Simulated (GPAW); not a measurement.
## How the smearing moves the magnetism of 1 ML Co on Nb(001), 3 substrate layers

Wanted: the cheapest choice of the smearing that holds the magnetic results of 1 ML Co on Nb(001), 3 substrate layers.

Method: PBE; plane waves with GPAW's PAW setups, scalar-relativistic, in GPAW 26.7.0.

### Step 1. The structure

The cell holds 4 atoms: 3 Nb and 1 Co. Cell: a = 3.328 Å, b = 3.328 Å, c = 18.633 Å, α = 90.0°, β = 90.0°, γ = 90.0°. pseudomorphic film on the substrate's lattice, hard-sphere layer spacings, unrelaxed, 14 A of vacuum. Vacuum lies along c.

### Step 2. Rung 1 (width 0.4 eV), start ferro +

A wide smearing converges easily but acts like a high temperature on the moments; each rung narrows it.

Contents of order1.py:

```python
import json
import numpy as np
from ase import Atoms
from ase.parallel import paropen, parprint
from gpaw import GPAW

atoms = Atoms(['Nb', 'Nb', 'Nb', 'Co'],
    cell=[[3.3279, 0.0, 0.0],
         [0.0, 3.3279, 0.0],
         [0.0, 0.0, 18.633329]],
    scaled_positions=[[0.0, 0.0, 0.375671],
         [0.5, 0.5, 0.464971],
         [0.0, 0.0, 0.55427],
         [0.5, 0.5, 0.624329]],
    pbc=True,
    magmoms=[0.0, 0.0, 0.0, 2.0])
atoms.calc = GPAW(mode={'name': 'pw', 'ecut': 550},
    xc='PBE',
    kpts={'size': (8, 8, 1), 'gamma': True},
    occupations={'name': 'fermi-dirac', 'width': 0.4},
    convergence={'density': 1e-05, 'energy': 1e-05},
    maxiter=200,
    symmetry={'tolerance': 1e-4},
    txt='order1.txt')
e = atoms.get_potential_energy(force_consistent=True)
res = {'free_energy': e, 'energy_sigma0': atoms.get_potential_energy(), 'fermi_energy': atoms.calc.get_fermi_level()}
res['moments'] = atoms.get_magnetic_moments().tolist()
res['total'] = atoms.get_magnetic_moment()
parprint('site moments (muB):', np.round(res['moments'], 3))
parprint(f"total moment: {res['total']:.3f} muB")
parprint(f'free energy: {e:.6f} eV')
atoms.calc.write('order1.gpw')
with paropen('results.json', 'w') as f:
    json.dump(res, f)
```

The run is started by

```sh
$ OMP_NUM_THREADS=1 mpirun -n 4 gpaw python order1.py > order1.log
```

The program printed:

```text
site moments (muB): [-0.007  0.014 -0.073  0.775]
total moment: 0.708 muB
free energy: -37.467360 eV

--- order1.txt ---
Input parameters:
  mode=PW(ecut=550),
  convergence={'density': 1e-05, 'energy': 1e-05},
  kpts=MonkhorstPack(size=(8, 8, 1), gamma=True),
  maxiter=200,
  occupations=Occupations(name='fermi-dirac', width=0.4),
  symmetry=Symmetry(tolerance=0.0001),
  xc=XC(name='PBE')

Diagonalizing LCAO Hamiltonian
Converting LCAO to pw mode
   .-------.
  /|       |
 * |       |
 | |       |
 | |       |
 | |       |
 | |       |
 | |       |
 | |       |
 | |       |
 | |  Co   |
 | |       |
 Nb|       |
 | |  Nb   |
 | |       |
 | |       |
 Nb|       |
 | |       |
 | |       |
 | |       |
 | |       |
 | |       |
 | |       |
 | .-------.
 |/       /
 *-------*

Atoms  # Å, Bohr magnetons
|   | symbol |        x |        y |         z |    initial magnetic moments |
|---|--------|----------|----------|-----------|-----------------------------|
| 0 |     Nb | 0.000000 | 0.000000 |  7.000001 | ( 0.0000,  0.0000,  0.0000) |
| 1 |     Nb | 1.663950 | 1.663950 |  8.663958 | ( 0.0000,  0.0000,  0.0000) |
| 2 |     Nb | 0.000000 | 0.000000 | 10.327895 | ( 0.0000,  0.0000,  0.0000) |
| 3 |     Co | 1.663950 | 1.663950 | 11.633328 | ( 0.0000,  0.0000,  2.0000) |

Unit cell  # Å
| periodic |        x |        y |         z |   lengths |    angles |
|----------|----------|----------|-----------|-----------|-----------|
|      yes | 3.327900 | 0.000000 |  0.000000 |  3.327900 | 90.000000 |
|      yes | 0.000000 | 3.327900 |  0.000000 |  3.327900 | 90.000000 |
|      yes | 0.000000 | 0.000000 | 18.633329 | 18.633329 | 90.000000 |

Number of symmetries: 8

BZ-sampling:
  Number of BZ points: 64
  Number of IBZ points: 15

  Monkhorst-Pack size: [8, 8, 1]
  Monkhorst-Pack shift: [0.0625, 0.0625, 0.0]

Plane wave coefficients: 6080
Cutoff: 550.0 eV

Spin-components: 2 (collinear spins)
Bands:           34
Projectors:      24
Spin-degeneracy: 1
Datatype:        complex128

Parallelization:
  kpt:    4
  domain: 1
  band:   1

Density:
  Valence electrons: 48.0
  Components: 2
  Grid points: [ 18  18 105]
  Charge: 0.0  # |e|

Potential:
  Grid points: [ 18  18 105]

[... setups left out ...]
Reference energy: -349621.153273  # eV

eigensolver:
  PPCG
  Converge bands: occupied
  niter=2

density mixing:
  MSR1-Mixer
  Pratt-step length: 0.05
  Maximum mixing coefficient: 0.75
  Old densities: 10
  SVD Regularization: 0.005
  Good broyden scale: 1.0
  Trust region scale: 1.0
  Backstep threshold: 4.0
  History deletion threshold: 6.0
  Fourier metric: weight=20.0, sigma=0.015

occupation numbers:
  Fermi-Dirac:
    width: 0.4000  # eV

poisson solver:
  ecut: 4400.0  # eV

xc functional:
  name: PBE with 2 nearest neighbor stencil

convergence criteria:
- Maximum integral of absolute [dens]ity change: 1e-05 electrons / valence electron
- Maximum [total energy] change in last 3 cyles: 1e-05 eV / valence electron
- Maximum integral of absolute [eigenst]ate change: 4e-08 eV^2 / valence electron
maximum number of iterations: 200

SCF iterations
|iter     |      energy | eigst |  dens |  magmom |
|---------|-------------|-------|-------|---------|
|iter:   1|       0s |  -41.791795 | +0.18 |       |  +2.0052|
|iter:   2|       3s |  -40.762254 | -0.77 | -0.74 |  +1.9270|
|iter:   3|       6s |  -38.825969 | -1.22 | -0.80 |  +1.9420|
|iter:   4|       9s |  -38.020856 | -0.61 | -0.85 |  +1.7646|
|iter:   5|      12s |  -36.516831 | -1.35 | -0.90 |  +1.7388|
|iter:   6|      15s |  -36.036237 | -1.30 | -1.16 |  +1.5779|
|iter:   7|      18s |  -35.875556 | -1.53 | -1.35 |  +1.4571|
|iter:   8|      21s |  -35.895198 | -2.40 | -1.53 |  +1.4026|
|iter:   9|      24s |  -35.847485 | -2.78 | -1.64 |  +1.2391|
|iter:  10|      27s |  -35.857165 | -3.09 | -1.99 |  +1.0963|
|iter:  11|      30s |  -35.864957 | -3.48 | -2.41 |  +1.0390|
|iter:  12|      33s |  -35.859622 | -3.24 | -2.37 |  +0.9414|
|iter:  13|      36s |  -35.857661 | -3.24 | -2.58 |  +0.8468|
|iter:  14|      39s |  -35.857978 | -3.52 | -2.44 |  +0.7974|
|iter:  15|      42s |  -35.853031 | -3.60 | -2.77 |  +0.7652|
|iter:  16|      45s |  -35.851948 | -3.88 | -2.62 |  +0.7516|
|iter:  17|      48s |  -35.851977 | -4.63 | -2.86 |  +0.7388|
|iter:  18|      51s |  -35.850955 | -5.11 | -3.29 |  +0.7288|
|iter:  19|      54s |  -35.849489 | -5.25 | -3.48 |  +0.7204|
|iter:  20|      57s |  -35.849594 | -5.54 | -3.60 |  +0.7129|
|iter:  21|      60s |  -35.849350c| -6.68 | -3.95 |  +0.7117|
|iter:  22|      63s |  -35.848802 | -6.30 | -4.19 |  +0.7087|
|iter:  23|      66s |  -35.848964 | -6.94 | -3.89 |  +0.7073|
|iter:  24|      69s |  -35.848915c| -7.52c| -4.48 |  +0.7071|
|iter:  25|      71s |  -35.848969c| -7.46c| -4.60 |  +0.7076|
|iter:  26|      73s |  -35.849004c| -7.62c| -4.92 |  +0.7081|
|iter:  27|      75s |  -35.848983c| -7.76c| -4.93 |  +0.7081|
|iter:  28|      77s |  -35.848986c| -7.86c| -5.15c|  +0.7080|

Converged in 28 steps
Energy contributions relative to reference atoms: (reference = -349621.153273)

Energy contributions:
  Kinetic:          -9.884771
  Coulomb:          -4.595886
  Zero:             -0.176989
  External:          0.000000
  Xc:              -19.572967
  Entropy:          -3.236747
  Spinorbit:         0.000000
  ----------------------------
  Free energy:     -37.467360
  Extrapolated:    -35.848986

dipole moment: (-24.348195, -24.348195, -0.067455)  # |e|*Ang

Total magnetic moment: (0.000000, 0.000000, 0.708045)

Local magnetic moments
|        x |        y |         z |
|----------|----------|-----------|
| 0.000000 | 0.000000 | -0.006972 |  # Nb   0
| 0.000000 | 0.000000 |  0.013601 |  # Nb   1
| 0.000000 | 0.000000 | -0.073499 |  # Nb   2
| 0.000000 | 0.000000 |  0.774647 |  # Co   3

Fermi level: 0.949
Eigenvalues  # (at kpt = [0.000, 0.000, 0.000])
| band index |      eig [eV] | occ [0-1] |      eig [eV] | occ [0-1] |
|------------|---------------|-----------|---------------|-----------|
|          0 |       -54.046 |     1.000 |       -54.052 |     1.000 |
|        ... |               |           |               |           |
|         15 |        -2.220 |     1.000 |        -2.179 |     1.000 |
|         16 |        -1.422 |     0.997 |        -1.168 |     0.995 |
|         17 |        -1.408 |     0.997 |        -1.126 |     0.994 |
|         18 |        -0.506 |     0.974 |        -0.001 |     0.915 |
|         19 |        -0.415 |     0.968 |         0.266 |     0.846 |
|         20 |        -0.415 |     0.968 |         0.266 |     0.846 |
|         21 |         0.295 |     0.837 |         0.672 |     0.666 |
|         22 |         0.344 |     0.820 |         0.826 |     0.576 |
|         23 |         1.076 |     0.421 |         1.065 |     0.428 |
|         24 |         1.076 |     0.421 |         1.065 |     0.428 |
|         25 |         1.146 |     0.379 |         1.150 |     0.377 |
|         26 |         1.714 |     0.129 |         1.754 |     0.118 |
|         27 |         1.889 |     0.087 |         1.877 |     0.089 |
|         28 |         1.889 |     0.087 |         1.877 |     0.089 |
|         29 |         2.599 |     0.016 |         2.688 |     0.013 |
|         30 |         3.302 |     0.003 |         3.311 |     0.003 |
|        ... |               |           |               |           |
|         33 |         4.080 |     0.000 |         4.084 |     0.000 |

No gap
No difference between direct/indirect transitions
```

Run time: 85 s. Hardware: 4 MPI ranks of Arm Neoverse V1, shared host; peak memory 1.2 GiB; 5.6 min of CPU time.

Spin moment in the augmentation sphere by atom:

| atom | spin moment in the augmentation sphere (μB) |
| --- | --- |
| Nb1 | -0.007 |
| Nb2 | 0.014 |
| Nb3 | -0.073 |
| Co4 | 0.775 |

Numbers from this step:

* magnetization: 0.7080 μB
* final state: ferromagnetic

After 28 cycles the largest moment stands at 0.775 μB.

### Step 3. Rung 1 (width 0.4 eV), start antiferro q=(1/2,1/2,0) +-

The second start gives the energy difference between the two end states, the quantity that is followed up the ladder. Its q is in fractions of the reciprocal vectors of the first run's cell.

Contents of order2.py:

```python
import json
import numpy as np
from ase import Atoms
from ase.parallel import paropen, parprint
from gpaw import GPAW

atoms = Atoms(['Nb', 'Nb', 'Nb', 'Nb', 'Nb', 'Nb', 'Co', 'Co'],
    cell=[[6.6558, 0.0, 0.0],
         [3.3279, 3.3279, 0.0],
         [0.0, 0.0, 18.633329]],
    scaled_positions=[[0.0, 0.0, 0.375671],
         [0.5, 0.0, 0.375671],
         [0.0, 0.5, 0.464971],
         [0.5, 0.5, 0.464971],
         [0.0, 0.0, 0.55427],
         [0.5, 0.0, 0.55427],
         [0.0, 0.5, 0.624329],
         [0.5, 0.5, 0.624329]],
    pbc=True,
    magmoms=[0.0, 0.0, 0.0, 0.0, 0.0, 0.0, 2.0, -2.0])
atoms.calc = GPAW(mode={'name': 'pw', 'ecut': 550},
    xc='PBE',
    kpts={'size': (4, 8, 1), 'gamma': True},
    occupations={'name': 'fermi-dirac', 'width': 0.4},
    convergence={'density': 1e-05, 'energy': 1e-05},
    maxiter=200,
    symmetry={'tolerance': 1e-4},
    txt='order2.txt')
e = atoms.get_potential_energy(force_consistent=True)
res = {'free_energy': e, 'energy_sigma0': atoms.get_potential_energy(), 'fermi_energy': atoms.calc.get_fermi_level()}
res['moments'] = atoms.get_magnetic_moments().tolist()
res['total'] = atoms.get_magnetic_moment()
parprint('site moments (muB):', np.round(res['moments'], 3))
parprint(f"total moment: {res['total']:.3f} muB")
parprint(f'free energy: {e:.6f} eV')
atoms.calc.write('order2.gpw')
with paropen('results.json', 'w') as f:
    json.dump(res, f)
```

The run is started by

```sh
$ OMP_NUM_THREADS=1 mpirun -n 4 gpaw python order2.py > order2.log
```

The program printed:

```text
site moments (muB): [-0.    -0.     0.015 -0.015  0.     0.     0.784 -0.784]
total moment: -0.000 muB
free energy: -74.932650 eV

--- order2.txt ---
Input parameters:
  mode=PW(ecut=550),
  convergence={'density': 1e-05, 'energy': 1e-05},
  kpts=MonkhorstPack(size=(4, 8, 1), gamma=True),
  maxiter=200,
  occupations=Occupations(name='fermi-dirac', width=0.4),
  symmetry=Symmetry(tolerance=0.0001),
  xc=XC(name='PBE')

Diagonalizing LCAO Hamiltonian
Converting LCAO to pw mode

            Co      Co

       Nb      Nb
            Nb      Nb

       Nb      Nb

Atoms  # Å, Bohr magnetons
|   | symbol |        x |        y |         z |    initial magnetic moments |
|---|--------|----------|----------|-----------|-----------------------------|
| 0 |     Nb | 0.000000 | 0.000000 |  7.000001 | ( 0.0000,  0.0000,  0.0000) |
| 1 |     Nb | 3.327900 | 0.000000 |  7.000001 | ( 0.0000,  0.0000,  0.0000) |
| 2 |     Nb | 1.663950 | 1.663950 |  8.663958 | ( 0.0000,  0.0000,  0.0000) |
| 3 |     Nb | 4.991850 | 1.663950 |  8.663958 | ( 0.0000,  0.0000,  0.0000) |
| 4 |     Nb | 0.000000 | 0.000000 | 10.327895 | ( 0.0000,  0.0000,  0.0000) |
| 5 |     Nb | 3.327900 | 0.000000 | 10.327895 | ( 0.0000,  0.0000,  0.0000) |
| 6 |     Co | 1.663950 | 1.663950 | 11.633328 | ( 0.0000,  0.0000,  2.0000) |
| 7 |     Co | 4.991850 | 1.663950 | 11.633328 | ( 0.0000,  0.0000, -2.0000) |

Number of symmetries: 2

BZ-sampling:
  Number of BZ points: 32
  Number of IBZ points: 18

  Monkhorst-Pack size: [4, 8, 1]
  Monkhorst-Pack shift: [0.125, 0.0625, 0.0]

Plane wave coefficients: 12160
Cutoff: 550.0 eV

[...]
Energy contributions:
  Kinetic:         -19.814169
  Coulomb:          -9.159505
  Zero:             -0.353487
  External:          0.000000
  Xc:              -39.157738
  Entropy:          -6.447751
  Spinorbit:         0.000000
  ----------------------------
  Free energy:     -74.932650
  Extrapolated:    -71.708775

dipole moment: (-139.561055, -48.696496, -0.133934)  # |e|*Ang

Total magnetic moment: (0.000000, 0.000000, -0.000355)

Local magnetic moments
|        x |        y |         z |
|----------|----------|-----------|
| 0.000000 | 0.000000 | -0.000112 |  # Nb   0
| 0.000000 | 0.000000 | -0.000104 |  # Nb   1
| 0.000000 | 0.000000 |  0.014724 |  # Nb   2
| 0.000000 | 0.000000 | -0.014686 |  # Nb   3
| 0.000000 | 0.000000 |  0.000003 |  # Nb   4
| 0.000000 | 0.000000 |  0.000001 |  # Nb   5
| 0.000000 | 0.000000 |  0.783975 |  # Co   6
| 0.000000 | 0.000000 | -0.784018 |  # Co   7

Fermi level: 0.950
Eigenvalues  # (at kpt = [0.000, 0.000, 0.000])
| band index |      eig [eV] | occ [0-1] |      eig [eV] | occ [0-1] |
|------------|---------------|-----------|---------------|-----------|
|          0 |       -54.048 |     1.000 |       -54.048 |     1.000 |
|        ... |               |           |               |           |
|         39 |        -0.134 |     0.938 |        -0.134 |     0.938 |
|         40 |        -0.132 |     0.937 |        -0.132 |     0.937 |
|         41 |         0.144 |     0.882 |         0.144 |     0.882 |
|         42 |         0.206 |     0.865 |         0.206 |     0.865 |
[...]
|         52 |         1.869 |     0.091 |         1.869 |     0.091 |
|         53 |         1.920 |     0.081 |         1.920 |     0.081 |
|         54 |         1.920 |     0.081 |         1.920 |     0.081 |
|        ... |               |           |               |           |
|         61 |         4.203 |     0.000 |         4.203 |     0.000 |

No gap
No difference between direct/indirect transitions

[key lines of the parts left out:]
Converged in 40 steps
```

Wall time 11 min (4 MPI ranks); peak memory 2.4 GiB; 42 min of CPU time.

Spin moment in the augmentation sphere by atom:

| atom | spin moment in the augmentation sphere (μB) |
| --- | --- |
| Nb1 | 0.000 |
| Nb2 | 0.000 |
| Nb3 | 0.015 |
| Nb4 | -0.015 |
| Nb5 | 0.000 |
| Nb6 | 0.000 |
| Co7 | 0.784 |
| Co8 | -0.784 |

Read from the output:

* magnetization: 0 μB
* final state: antiferromagnetic

This start lies +1.0 meV a seeded atom from the first; its largest moment is 0.784 μB.

### Step 4. Rung 2 (width 0.2 eV), start ferro +

order1.py is the script of step 2 with these lines changed:

```diff
@@ -19,3 +19,3 @@
     kpts={'size': (8, 8, 1), 'gamma': True},
-    occupations={'name': 'fermi-dirac', 'width': 0.4},
+    occupations={'name': 'fermi-dirac', 'width': 0.2},
     convergence={'density': 1e-05, 'energy': 1e-05},
```

The run is started by

```sh
$ OMP_NUM_THREADS=1 mpirun -n 4 gpaw python order1.py > order1.log
```

The program printed:

```text
site moments (muB): [-0.032  0.028 -0.132  1.102]
total moment: 0.926 muB
free energy: -36.252961 eV

--- order1.txt ---
Input parameters:
  mode=PW(ecut=550),
  convergence={'density': 1e-05, 'energy': 1e-05},
  kpts=MonkhorstPack(size=(8, 8, 1), gamma=True),
  maxiter=200,
  occupations=Occupations(name='fermi-dirac', width=0.2),
  symmetry=Symmetry(tolerance=0.0001),
  xc=XC(name='PBE')

[...]
|         18 |        -0.478 |     0.999 |         0.166 |     0.986 |
[...]
|         27 |         1.969 |     0.009 |         1.926 |     0.011 |
|         28 |         1.969 |     0.009 |         1.926 |     0.011 |
|         29 |         2.673 |     0.000 |         2.804 |     0.000 |
|        ... |               |           |               |           |
|         33 |         4.158 |     0.000 |         4.147 |     0.000 |

No gap
No difference between direct/indirect transitions

[key lines of the parts left out:]
Free energy:     -36.252961
Converged in 27 steps
dipole moment: (-24.358745, -24.358745, -0.069415)  # |e|*Ang
Fermi level: 1.020
```

The job ended after 80 s (4 MPI ranks; peak memory 1.1 GiB; 5.3 min of CPU time).

Read from the output:

```
magnetization  : 0.9260 μB
final state    : ferromagnetic
largest moment : 1.102 μB
```

The largest moment moves by +0.33 μB from rung 1, at 0.95 times its CPU time.

### Step 5. Rung 2 (width 0.2 eV), start antiferro q=(1/2,1/2,0) +-

order2.py is the script of step 3 with these lines changed:

```diff
@@ -23,3 +23,3 @@
     kpts={'size': (4, 8, 1), 'gamma': True},
-    occupations={'name': 'fermi-dirac', 'width': 0.4},
+    occupations={'name': 'fermi-dirac', 'width': 0.2},
     convergence={'density': 1e-05, 'energy': 1e-05},
```

The run is started by

```sh
$ OMP_NUM_THREADS=1 mpirun -n 4 gpaw python order2.py > order2.log
```

The program printed:

```text
site moments (muB): [-0.     0.     0.034 -0.034  0.    -0.     1.243 -1.243]
total moment: -0.000 muB
free energy: -72.531753 eV

--- order2.txt ---
Input parameters:
  mode=PW(ecut=550),
  convergence={'density': 1e-05, 'energy': 1e-05},
  kpts=MonkhorstPack(size=(4, 8, 1), gamma=True),
  maxiter=200,
  occupations=Occupations(name='fermi-dirac', width=0.2),
  symmetry=Symmetry(tolerance=0.0001),
  xc=XC(name='PBE')

[...]
|         40 |         0.048 |     0.993 |         0.048 |     0.993 |
[...]
|         50 |         1.840 |     0.017 |         1.840 |     0.017 |
|         51 |         1.944 |     0.010 |         1.944 |     0.010 |
|         52 |         1.944 |     0.010 |         1.944 |     0.010 |
|        ... |               |           |               |           |
|         61 |         4.313 |     0.000 |         4.313 |     0.000 |

No gap
No difference between direct/indirect transitions

[key lines of the parts left out:]
Free energy:     -72.531753
Converged in 30 steps
dipole moment: (-139.605992, -48.715927, -0.131307)  # |e|*Ang
Fermi level: 1.028
```

Elapsed: 8.1 min, on 4 MPI ranks; peak memory 2.3 GiB.

This step gave:

* magnetization: 0 μB
* final state: antiferromagnetic
* largest moment: 1.243 μB

This start lies -12.9 meV a seeded atom from the first, a change of -13.9 meV since rung 1; its largest moment is 1.24 μB.

### Step 6. Rung 3 (width 0.1 eV), start ferro +

order1.py is the script of step 4 with these lines changed:

```diff
@@ -19,3 +19,3 @@
     kpts={'size': (8, 8, 1), 'gamma': True},
-    occupations={'name': 'fermi-dirac', 'width': 0.2},
+    occupations={'name': 'fermi-dirac', 'width': 0.1},
     convergence={'density': 1e-05, 'energy': 1e-05},
```

The run is started by

```sh
$ OMP_NUM_THREADS=1 mpirun -n 4 gpaw python order1.py > order1.log
```

The program printed:

```text
site moments (muB): [-0.077  0.026 -0.147  1.118]
total moment: 0.828 muB
free energy: -35.952414 eV

--- order1.txt ---
Input parameters:
  mode=PW(ecut=550),
  convergence={'density': 1e-05, 'energy': 1e-05},
  kpts=MonkhorstPack(size=(8, 8, 1), gamma=True),
  maxiter=200,
  occupations=Occupations(name='fermi-dirac', width=0.1),
  symmetry=Symmetry(tolerance=0.0001),
  xc=XC(name='PBE')

[...]
|         18 |        -0.416 |     1.000 |         0.202 |     1.000 |
[...]
|         27 |         2.000 |     0.000 |         1.923 |     0.000 |
|         28 |         2.000 |     0.000 |         1.923 |     0.000 |
|         29 |         2.699 |     0.000 |         2.831 |     0.000 |
|        ... |               |           |               |           |
|         33 |         4.186 |     0.000 |         4.154 |     0.000 |

No gap
No difference between direct/indirect transitions

[key lines of the parts left out:]
Free energy:     -35.952414
Converged in 27 steps
dipole moment: (-24.362014, -24.362014, -0.065236)  # |e|*Ang
Fermi level: 1.040
```

It took 78 s on 4 MPI ranks; peak memory 1.2 GiB; 5.2 min of CPU time.

This step gave:

```
magnetization  : 0.8279 μB
final state    : ferromagnetic
largest moment : 1.118 μB
```

The largest moment moves by +0.02 μB from rung 2, at 0.98 times its CPU time.

(Part 1 of 2 ends here.)

[Logs and program files are shortened in this print: banners, set-up blocks, solver, clock and traceback lines can be left out without a mark of their own.]

[Logs are printed without paths, hosts, clocks, repeated set-up lines and the standing remarks that a program may print on its own settings, such as how far it seeks lower states.]

[Hosts, paths, dates, database ids (printed as entryN), source tags and the programs' standing remarks are cut or masked in the printed files.]

[Where a cell is said to come from a database of computed structures, the database is the Materials Project.]
